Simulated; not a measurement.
# Simulated STM of 1T-CdClI, 2 layers, AB, part 3 of 4

What would an STM show on 1T-CdClI, 2 layers, AB at several biases?

Plane-wave DFT, PBE-D4, built-in PAW (the session's first sound run).

So far. Step 2 (Relaxation): The lattice constant a goes from 4.120 to 4.076 Å.

### 3. Band densities for the images (continued)

Level of this step: plane-wave DFT, PBE-D4, built-in PAW; Tersoff-Hamann images.

Local density of states 4 A over the top atom against energy, zero at the Fermi level of the run, which the smearing sets inside the gap; values in e/(Å³ eV):

```
energy (eV)  mean over the cell  over Cl (atom 6)  over Cd (atom 5)  over I (atom 4)
      -2.90              1.1e-6            2.0e-6            5.6e-7           7.5e-7
      -2.50              1.1e-6            2.3e-6            5.7e-7           5.9e-7
      -2.10              1.7e-6            3.1e-6            1.1e-6           8.7e-7
      -1.70              4.6e-7            8.1e-7            3.2e-7           2.6e-7
      -1.30              9.2e-8            1.1e-7            8.2e-8           8.4e-8
      -0.90                   0                 0                 0                0
      -0.50                   0                 0                 0                0
      -0.10                   0                 0                 0                0
       0.10                   0                 0                 0                0
       0.50                   0                 0                 0                0
       0.90              1.6e-7            1.7e-7            1.6e-7           1.5e-7
       1.30              8.0e-7            8.8e-7            6.9e-7           8.3e-7
       1.70              8.8e-6            9.0e-6            7.9e-6           9.3e-6
       2.10              3.2e-5            3.6e-5            2.9e-5           3.0e-5
       2.50                   0                 0                 0                0
       2.90                   0                 0                 0                0
```

States from 0 to 1.5 eV. Table of planar mean of the window's density by height over the top atom:

```
height over the top atom (Å)  planar mean of the window's density (e/Å³)
                        1.50                                      9.7e-5
                        1.75                                      6.3e-5
                        2.00                                      4.1e-5
                        2.25                                      2.6e-5
                        2.50                                      1.6e-5
                        2.75                                      9.7e-6
                        3.00                                      5.9e-6
                        3.25                                      3.5e-6
                        3.50                                      2.1e-6
                        3.75                                      1.2e-6
                        4.00                                      7.3e-7
                        4.25                                      4.3e-7
                        4.50                                      2.5e-7
                        4.75                                      1.5e-7
                        5.00                                      8.7e-8
                        5.25                                      5.1e-8
                        5.50                                      3.0e-8
                        5.75                                      1.8e-8
                        6.00                                      1.1e-8
                        6.25                                      6.6e-9
                        6.50                                      4.2e-9
                        6.75                                      2.8e-9
                        7.00                                      2.1e-9
```

Projected DOS per atom over height of the atomic layer and energy from the Fermi level. Layers: I Cd Cl I Cd Cl from below.

Ten even steps from '0' (0.00 states/eV) to '9' (3.69 states/eV), each cell a mean:
```
000000
000000
000000
000000
000251
151010
020000
000000
000000
000000
000000
000000
000200
200500
501902
801302
501102
201308
307107
107204
105101
203112
```
Columns: height of the atomic layer (Å) from 8.5 to 18.0 (not evenly spaced); rows upwards: energy from the Fermi level (eV) from -4.97 to 3.92.

Band density in the ca plane at fractional y = 0.000, with atoms of Cd and I within 0.2 Å of it.

Ten even steps from '0' (-0.004 Å⁻³) to '9' (0.084 Å⁻³), each cell a mean:
```
00000000000000000000000000000011562100000000
00000000000000000000000000000125887410000000
00000000000000000000000000000125896310000000
00000000000000011000000000000012343110000000
00000000000000111100000000000000111000000000
00000000000000111100000000000000000000000000
00000000000000011000000000000001222100000000
00000000000000000000000000000013665210000000
00000000000000000000000000000126997410000000
00000000000000000000000000000023674310000000
00000000000000000000000000000000450000000000
```
Columns run along c (16.0 Å, from fractional 0.11 to 0.72 of the cell), rows up along a (4.1 Å). Atoms in or near the plane, at fractional coordinates: Cd at (0.39, 0.00), I at (0.56, 0.00).

Band density in the ca plane at fractional y = 0.000, with atoms of Cd and I within 0.2 Å of it.

Ten steps, logarithmic in the rise over the least value, from '0' (0.00 Å⁻³) to '9' (0.26 Å⁻³), each cell a mean:
```
00000000000000001122221687510013579999999752
00000000000000012334432355410012478999998642
00000000000000123456654222111112357899987531
00000000000000124567765421122221245677765421
00000000000000134678876421133321123455543211
00000000000000134678876431233321123444443211
00000000000000124677776421123321134566654311
00000000000000123566665321111211356888876421
00000000000000012345543233310112468999998641
00000000000000001223322576510012579999999752
00000000000000000111111688400013589999999752
```
Columns run along c (16.0 Å, from fractional 0.05 to 0.66 of the cell), rows up along a (4.1 Å). Atoms in or near the plane, at fractional coordinates: Cd at (0.39, 0.00), I at (0.56, 0.00).

Band density in the ca plane at fractional y = 0.000, with atoms of Cd and I within 0.2 Å of it.

Ten even steps from '0' (-0.73 × 1e-4 Å⁻³) to '9' (4.88 × 1e-4 Å⁻³), each cell a mean:
```
11111111111111111221553653221111102211111111
11111111111111111122235543221111112111111111
11111111111111111112344432211111111111111111
11111111111111111111222221111111111111111111
11111111111111111111111111111111111111111111
11111111111111111111111111111111111111111111
11111111111111111111122111111111111111111111
11111111111111111112333322211111111111111111
11111111111111111123345532221111111111111111
11111111111111111221234653221111112111111111
11111111111111111222993664221111101211111111
```
Columns run along c (16.0 Å, from fractional 0.11 to 0.72 of the cell), rows up along a (4.1 Å). Atoms in or near the plane, at fractional coordinates: Cd at (0.39, 0.00), I at (0.56, 0.00).

Over the biases and setpoints the corrugation runs from 0.035 to 0.68 Å.

### 4. Another functional: hamiltonian.xc = "r2scan"

This step: plane-wave DFT, r2SCAN, built-in PAW; Tersoff-Hamann images, but for the change named below.

The geometry is kept and the functional is r2SCAN; other changes against the main runs: but for the change named below files, cutoff 420 → 500 and no dispersion term, which doesn't act on the electrons.

The input, input.yaml:

```yaml
crystal:
  lattice:
    - [4.075831043, 0.0, 0.0]
    - [-2.0379155215, 3.5297732248, 0.0]
    - [0.0, 0.0, 26.4824123439]
  atoms:
    - { symbol: I, position: [0.6666666667, 0.3333333333, 0.3209677385] }
    - { symbol: Cd, position: [0.0, 0.0, 0.3889506819] }
    - { symbol: Cl, position: [0.3333333333, 0.6666666667, 0.439736251] }
    - { symbol: I, position: [0.0, 0.0, 0.5600595083] }
    - { symbol: Cd, position: [0.3333333333, 0.6666666667, 0.6278301672] }
    - { symbol: Cl, position: [0.6666666667, 0.3333333333, 0.6790322615] }
kpoints:
  mp_grid: { grid: [18, 18, 1] }
hamiltonian:
  xc: r2scan
scf:
  occupations: { method: fermi_dirac, width: 0.05 }
  convergence: { dr2_threshold: 1.0e-09 }
  n_extra_bands: 13
efield:
  axis: 3
  dipole_correction: true
  ramp_position: 0.97
  ramp_width: 0.06
output:
  band_densities: [{ e_range: [-1.5, 0] }, { e_range: [0, 1.5] }]
  write_potential: true
  write_density: true
  volumetric_format: npy
```

Launch:

```
$ dft run input.yaml --threads 4 --pin off --max-ram 6144MiB --backend cpu --events-out ev --progress --plain --runs-dir out
```

Numbers of over 12 decimals in the logs are rounded to 6 here.

What it wrote:

```text
[...]
Crystal: 6 atoms, lattice volume = 380.996 Å³
Basis set: ecut = 500 eV, 9703 PW (Γ), exchange–correlation on 120×120×800 points (64 copies of the dense FFT grid, shifted against one another)
Bands: 57, of which v1, the nominal top of the filled ones, is band 44 counted from 1 (43 counted from 0)
Symmetry: 6 space group operations
[...]
k-points: 37 of 324 (time reversal used)
[...]
SCF iter   1: F=—  HF=-33765.424424 eV  |F-HF|=—  |Δ(HF+E_count)|=         —  Δρ=3.59e-3  dr2=4.88e-2  dr2_τ=3.58e-2  ethr=1.77e-3  p=-0.074 e·Å  D=-3.54e-2 V/Å  ΔV_dip=0.94 eV  dr2_dipole=3.64e-3  V_vac-E_F(+/−)=5.77/4.83 eV  ⟨swp⟩=11.8  Hψ=11208  notcnv=0  defer=67
[...]
SCF iter  12: F=-33765.451991 eV  HF=-33765.451991 eV  |F-HF|=7.28e-12  |Δ(HF+E_count)|=  1.82e-10  Δρ=2.19e-8  dr2=5.47e-12  dr2_τ=6.60e-14  ethr=1.00e-12  p=-0.062 e·Å  D=-2.95e-2 V/Å  ΔV_dip=0.78 eV  dr2_dipole=1.55e-12  V_vac-E_F(+/−)=5.52/4.74 eV  ⟨swp⟩=4.4  Hψ=5221  notcnv=0
SCF 1 converged in 12 iterations: F = -33765.451991 eV  dr2 = 5.47e-12
[...]
SCF converged after 12 iterations
an eigenvalue changed by more than its tolerance at an iteration that met the thresholds in force, so the SCF went on 2 times, its first undamped step at iteration 11: the last check found none over its tolerance
Free energy (F): -33765.451991 eV
[...]
Internal energy: -33765.451991 eV  (E = F + TS)
E sigma→0 (E₀):  -33765.451991 eV
Fermi energy:    0.684661 eV
Dipole field:    D = -0.029508 V/Å  (p = -0.062129 e·Å, saw-weighted, corrected)
Work function:   Φ+ = 5.5194 eV   Φ− = 4.7379 eV
[...]
--- Band table (eV; the first three rows and the last of 37) ---
  k-point 0: bands = [... 40 lower, -0.9423, -0.9423, -0.6016, -0.6016, 1.9001, 2.6319, 4.4227, 4.8360, ... 9 higher]
  k-point 1: bands = [... 40 lower, -1.0805, -0.9653, -0.7346, -0.6242, 1.9914, 2.6928, 4.5533, 4.9631, ... 9 higher]
  k-point 2: bands = [... 40 lower, -1.4352, -1.0707, -1.0292, -0.6870, 2.2192, 2.8423, 4.8451, 5.2374, ... 9 higher]
  k-point 36: bands = [... 40 lower, -2.4352, -2.1180, -1.8627, -1.5302, 2.7373, 3.1244, 5.7267, 5.8554, ... 9 higher]
--- Band densities, each state counted as filled ---
  window                                       electrons  max residual (eV)  cut levels
  e_range: [-1.5, 0]                            0.271605             9.3e-7           0
  e_range: [0, 1.5]                             0.209877             1.9e-5           0
```

Run time: 2.1 min. Hardware: 4 threads of Arm Neoverse N1, shared host; peak memory 2.1 GiB.

This step gave:

* gap on the k-mesh: 2.502 eV
* dipole along the normal: -0.06213 e·Å
* decay constant at -1.5 V: 1.384 Å⁻¹
* decay constant at +1.5 V: 1.047 Å⁻¹
* step between the vacuum levels: 0.7814 eV
* ionisation energy, upper face: 6.806 eV
* electron affinity, upper face: 4.304 eV
* ionisation energy, lower face: 6.024 eV

Tip height over the top atom over a1 and a2. Constant current at the density 5.109e-08 e/Å^3, sample bias -1.5 V.

Ten even steps from '0' (2.89 Å) to '9' (3.07 Å), each cell a mean:
```
122233445556666666655443322221
222223334444555554443332222222
332222222333333333322222233333
433222111222222221122233444444
543322111111111111123344556655
654322110000000112234566777776
655432100000001123456778888877
765432100000012345667889999887
765432100000123456788999999988
765432100011345678899999999998
765432100123456788999999999998
765432111234677899999999999998
765422112346788999999999999998
764322223467889999988889999988
654322234678999999888899999987
643222345688999999888999999987
543223456789999999999999999876
432223467889999999999999998765
322234567889999999999999987654
222234567889999999999988776543
112234566788888888888877654332
112234456677777877777665543221
```
Columns: a1 from 0 to 0.967; rows upwards: a2 from 0 to 0.967.

Tip height over the top atom over a1 and a2. Constant current at the density 2.623e-06 e/Å^3, sample bias +1.5 V.

Values in Å, 12 rows by 16 columns, each cell a mean:
```
2.989 2.989 2.991 2.992 2.993 2.994 2.995 2.995 2.995 2.995 2.994 2.993 2.992 2.990 2.989 2.989
2.991 2.990 2.990 2.989 2.988 2.987 2.987 2.987 2.987 2.988 2.989 2.989 2.990 2.991 2.992 2.992
2.994 2.992 2.988 2.985 2.983 2.982 2.981 2.982 2.983 2.986 2.989 2.992 2.995 2.997 2.997 2.996
2.997 2.993 2.987 2.983 2.980 2.979 2.979 2.981 2.985 2.990 2.995 2.999 3.003 3.005 3.004 3.002
3.000 2.993 2.987 2.982 2.980 2.980 2.981 2.986 2.992 2.998 3.005 3.010 3.014 3.014 3.011 3.006
3.001 2.993 2.987 2.983 2.982 2.983 2.987 2.993 3.001 3.009 3.016 3.021 3.022 3.020 3.016 3.009
3.000 2.993 2.988 2.985 2.986 2.990 2.996 3.004 3.013 3.020 3.026 3.028 3.028 3.024 3.017 3.009
2.999 2.992 2.989 2.988 2.991 2.997 3.004 3.013 3.021 3.027 3.031 3.031 3.029 3.023 3.016 3.007
2.996 2.991 2.990 2.992 2.996 3.003 3.011 3.019 3.026 3.029 3.031 3.029 3.025 3.019 3.011 3.003
2.993 2.990 2.991 2.994 3.000 3.007 3.014 3.019 3.024 3.026 3.025 3.023 3.018 3.011 3.004 2.998
2.990 2.989 2.992 2.995 3.001 3.006 3.011 3.015 3.017 3.017 3.015 3.012 3.007 3.002 2.997 2.992
2.988 2.989 2.991 2.994 2.998 3.001 3.004 3.006 3.006 3.006 3.004 3.001 2.998 2.995 2.992 2.989
```
Columns: a1 from 0 to 0.967; rows upwards: a2 from 0 to 0.967.

The gap is 2.50 eV, with the valence edge 6.81 eV and the conduction edge 4.30 eV under the upper vacuum level.

### 5. Another functional: hamiltonian.xc = "rpbe"

This step: plane-wave DFT, RPBE, built-in PAW; Tersoff-Hamann images, but for the change named below.

The geometry is kept and the functional is RPBE; other changes against the main runs: but for the change named below files and no dispersion term, which doesn't act on the electrons.

input.yaml, as its differences from that of step 4:

```diff
@@ -15,3 +15,3 @@
 hamiltonian:
-  xc: r2scan
+  xc: rpbe
 scf:
```

What it wrote:

```text
[...]
Crystal: 6 atoms, lattice volume = 380.996 Å³
Basis set: ecut = 420 eV, 7409 PW (Γ)
Bands: 57, of which v1, the nominal top of the filled ones, is band 44 counted from 1 (43 counted from 0)
Symmetry: 6 space group operations
[...]
k-points: 37 of 324 (time reversal used)
[...]
SCF iter   1: F=—  HF=-33740.806614 eV  |F-HF|=—  |Δ(HF+E_count)|=         —  Δρ=2.13e-3  dr2=2.35e-2  ethr=1.77e-3  p=-0.074 e·Å  D=-3.54e-2 V/Å  ΔV_dip=0.94 eV  dr2_dipole=1.01e-3  V_vac-E_F(+/−)=5.58/4.64 eV  ⟨swp⟩=11.9  Hψ=11083  notcnv=0  defer=73
[...]
SCF iter  10: F=-33740.806044 eV  HF=-33740.806044 eV  |F-HF|=8.22e-10  |Δ(HF+E_count)|=   5.55e-9  Δρ=2.76e-7  dr2=2.92e-10  ethr=1.14e-12  p=-0.070 e·Å  D=-3.35e-2 V/Å  ΔV_dip=0.89 eV  dr2_dipole=1.32e-12  V_vac-E_F(+/−)=5.38/4.50 eV  ⟨swp⟩=13.2  Hψ=9052  notcnv=0
SCF 1 converged in 10 iterations: F = -33740.806044 eV  dr2 = 2.92e-10
[...]
SCF converged after 10 iterations
Free energy (F): -33740.806044 eV
[...]
Internal energy: -33740.806044 eV  (E = F + TS)
E sigma→0 (E₀):  -33740.806044 eV
Fermi energy:    0.882595 eV
Dipole field:    D = -0.033479 V/Å  (p = -0.070490 e·Å, saw-weighted, corrected)
Work function:   Φ+ = 5.3837 eV   Φ− = 4.4971 eV
[...]
--- Band table (eV; the first three rows and the last of 37) ---
  k-point 0: bands = [... 40 lower, -0.5924, -0.5924, -0.2042, -0.2042, 1.8961, 2.6311, 4.2822, 4.7635, ... 9 higher]
  k-point 1: bands = [... 40 lower, -0.7307, -0.6148, -0.3361, -0.2261, 1.9874, 2.6920, 4.4086, 4.8876, ... 9 higher]
  k-point 2: bands = [... 40 lower, -1.0803, -0.6766, -0.6653, -0.2866, 2.2099, 2.8406, 4.6981, 5.0794, ... 9 higher]
  k-point 36: bands = [... 40 lower, -2.0134, -1.6500, -1.4564, -1.0876, 2.6985, 3.1448, 5.5821, 5.8411, ... 9 higher]
--- Band densities, each state counted as filled ---
  window                                       electrons  max residual (eV)  cut levels
  e_range: [-1.5, 0]                            0.617284             3.8e-6           0
  e_range: [0, 1.5]                             0.543210             5.0e-4           0
```

Run time: 42 s. Hardware: 4 threads; peak memory 1.3 GiB; 2.8 min of CPU time.

This step gave:

```yaml
gap_on_the_k_mesh: 2.100 eV
dipole_along_the_normal: -0.07049 e·Å
decay_constant_at_minus_1p5_v: 1.363 Å⁻¹
decay_constant_at_plus_1p5_v: 1.026 Å⁻¹
step_between_the_vacuum_levels: 0.8866 eV
ionisation_energy_upper_face: 6.471 eV
electron_affinity_upper_face: 4.370 eV
ionisation_energy_lower_face: 5.584 eV
```

Tip height over the top atom over a1 and a2. Constant current at the density 3.881e-07 e/Å^3, sample bias -1.5 V.

Values in Å, 12 rows by 16 columns, each cell a mean:
```
2.91 2.92 2.93 2.95 2.97 2.98 2.99 3.00 3.00 2.99 2.98 2.96 2.95 2.93 2.92 2.91
2.94 2.93 2.93 2.94 2.94 2.94 2.95 2.95 2.95 2.94 2.94 2.94 2.94 2.94 2.94 2.94
2.97 2.95 2.94 2.92 2.91 2.90 2.90 2.91 2.91 2.93 2.94 2.96 2.97 2.98 2.98 2.98
3.00 2.97 2.94 2.92 2.89 2.88 2.89 2.90 2.93 2.96 2.98 3.00 3.02 3.03 3.03 3.02
3.02 2.98 2.95 2.91 2.89 2.89 2.91 2.94 2.98 3.01 3.03 3.05 3.06 3.06 3.05 3.04
3.02 2.99 2.95 2.92 2.90 2.92 2.95 2.99 3.02 3.05 3.07 3.08 3.08 3.08 3.07 3.05
3.02 2.98 2.94 2.92 2.93 2.96 3.00 3.03 3.06 3.08 3.08 3.09 3.08 3.08 3.07 3.05
3.01 2.97 2.94 2.93 2.96 2.99 3.03 3.06 3.08 3.08 3.09 3.09 3.08 3.08 3.07 3.04
2.98 2.95 2.94 2.95 2.99 3.02 3.05 3.07 3.08 3.09 3.09 3.09 3.08 3.07 3.05 3.02
2.95 2.93 2.94 2.96 3.00 3.04 3.06 3.08 3.08 3.08 3.08 3.08 3.07 3.05 3.02 2.99
2.92 2.92 2.94 2.97 3.01 3.03 3.05 3.06 3.07 3.07 3.07 3.06 3.04 3.01 2.98 2.94
2.90 2.91 2.94 2.97 2.99 3.02 3.03 3.04 3.04 3.04 3.03 3.02 2.99 2.97 2.94 2.91
```
Columns: a1 from 0 to 0.967; rows upwards: a2 from 0 to 0.967.

Tip height over the top atom over a1 and a2. Constant current at the density 6.588e-06 e/Å^3, sample bias +1.5 V.

Values in Å, 12 rows by 16 columns, each cell a mean:
```
2.95 2.96 2.96 2.97 2.98 2.99 2.99 2.99 2.99 2.99 2.99 2.98 2.97 2.96 2.96 2.95
2.96 2.97 2.97 2.97 2.97 2.97 2.97 2.97 2.97 2.97 2.97 2.97 2.97 2.97 2.96 2.96
2.98 2.97 2.97 2.96 2.96 2.96 2.95 2.96 2.96 2.96 2.97 2.98 2.98 2.98 2.98 2.98
2.99 2.98 2.97 2.96 2.95 2.95 2.95 2.95 2.96 2.98 2.99 3.00 3.00 3.01 3.01 3.00
3.00 2.99 2.97 2.96 2.95 2.95 2.96 2.97 2.98 3.00 3.02 3.03 3.03 3.03 3.03 3.02
3.01 2.99 2.97 2.96 2.96 2.96 2.97 2.99 3.01 3.03 3.04 3.05 3.06 3.05 3.04 3.03
3.01 2.99 2.97 2.96 2.96 2.98 2.99 3.02 3.04 3.05 3.07 3.07 3.07 3.06 3.05 3.03
3.00 2.98 2.97 2.97 2.98 2.99 3.01 3.04 3.06 3.07 3.08 3.08 3.07 3.06 3.04 3.02
2.99 2.97 2.97 2.97 2.99 3.01 3.03 3.05 3.06 3.07 3.08 3.07 3.06 3.05 3.03 3.01
2.97 2.96 2.97 2.98 2.99 3.01 3.03 3.05 3.06 3.07 3.07 3.06 3.04 3.03 3.01 2.99
2.96 2.96 2.96 2.98 3.00 3.01 3.03 3.04 3.05 3.05 3.04 3.03 3.02 3.00 2.98 2.97
2.95 2.96 2.96 2.98 2.99 3.00 3.01 3.02 3.02 3.02 3.01 3.00 2.99 2.98 2.96 2.95
```
Columns: a1 from 0 to 0.967; rows upwards: a2 from 0 to 0.967.

The gap is 2.10 eV, with the valence edge 6.47 eV and the conduction edge 4.37 eV under the upper vacuum level.

### 6. Another functional: hamiltonian.xc = "hse06"

This step: plane-wave DFT, HSE06, built-in PAW; Tersoff-Hamann images, but for the change named below.

The geometry is kept and the functional is HSE06; other changes against the main runs: but for the change named below files, k-mesh 18×18×1 → 8×8×1 and no dispersion term, which doesn't act on the electrons.

input.yaml, as its differences from that of step 5:

```diff
@@ -13,5 +13,5 @@
 kpoints:
-  mp_grid: { grid: [18, 18, 1] }
+  mp_grid: { grid: [8, 8, 1] }
 hamiltonian:
-  xc: rpbe
+  xc: hse06
 scf:
```

What it wrote:

```text
[...]
Crystal: 6 atoms, lattice volume = 380.996 Å³
Basis set: ecut = 420 eV, 7409 PW (Γ)
Bands: 57, of which v1, the nominal top of the filled ones, is band 44 counted from 1 (43 counted from 0)
Symmetry: 6 space group operations
[...]
k-points: 10 of 64 (time reversal used)
[...]
k-point 9: bands = [... 40 lower, -2.8454, -2.5105, -2.2764, -1.9301, 2.9440, 3.3680, 5.8368, 6.0675, ... 9 higher]
--- Band densities, each state counted as filled ---
  window                                       electrons  max residual (eV)  cut levels
  e_range: [-1.5, 0]                            0.000000                  -           0
  e_range: [0, 1.5]                             0.031250             4.8e-5           0
[key lines of the parts left out:]
Free energy (F): -33717.001062 eV
Fermi energy:    0.580633 eV
Dipole field:    D = -0.030246 V/Å  (p = -0.063683 e·Å, saw-weighted, corrected)
Work function:   Φ+ = 5.6333 eV   Φ− = 4.8323 eV
```

It took 4.9 min on 4 threads; peak memory 5.4 GiB.

Tip height over the top atom over a1 and a2. Constant current at the density 1.715e-06 e/Å^3, sample bias +1.5 V.

Ten even steps from '0' (2.951 Å) to '9' (3.045 Å), each cell a mean:
```
000112234455566665554332110000
001112334455555555443322110000
111222334455555554433322111000
222233344445555444433322211111
233333444444444444433332222222
344444444444444444444433333333
444444444444444444444444444444
555555444444445555555555555555
665555444444455556666666666666
665555444444555666777777777776
665554444445556677788888888777
665544444455566778889999988877
655444444455667788999999988876
554433334455667889999999988776
443333334455678899999999887765
433222233456678899999998877654
322222233456678899999988766543
211111233456678889998877655432
110111223456678888888776543321
000011223456677788777655432210
000011233455667777766544321100
000011233455666666655443211000
```
Columns: a1 from 0 to 0.967; rows upwards: a2 from 0 to 0.967.

The gap is 2.99 eV, with the valence edge 7.15 eV and the conduction edge 4.16 eV under the upper vacuum level.

(Continued in part 4 of 4.)

[Logs are printed without paths, hosts, clocks, repeated set-up lines and the standing remarks that a program may print on its own settings, such as how far it seeks lower states.]

[Hosts, paths, dates, database ids (printed as entryN), source tags and the programs' standing remarks are cut or masked in the printed files.]
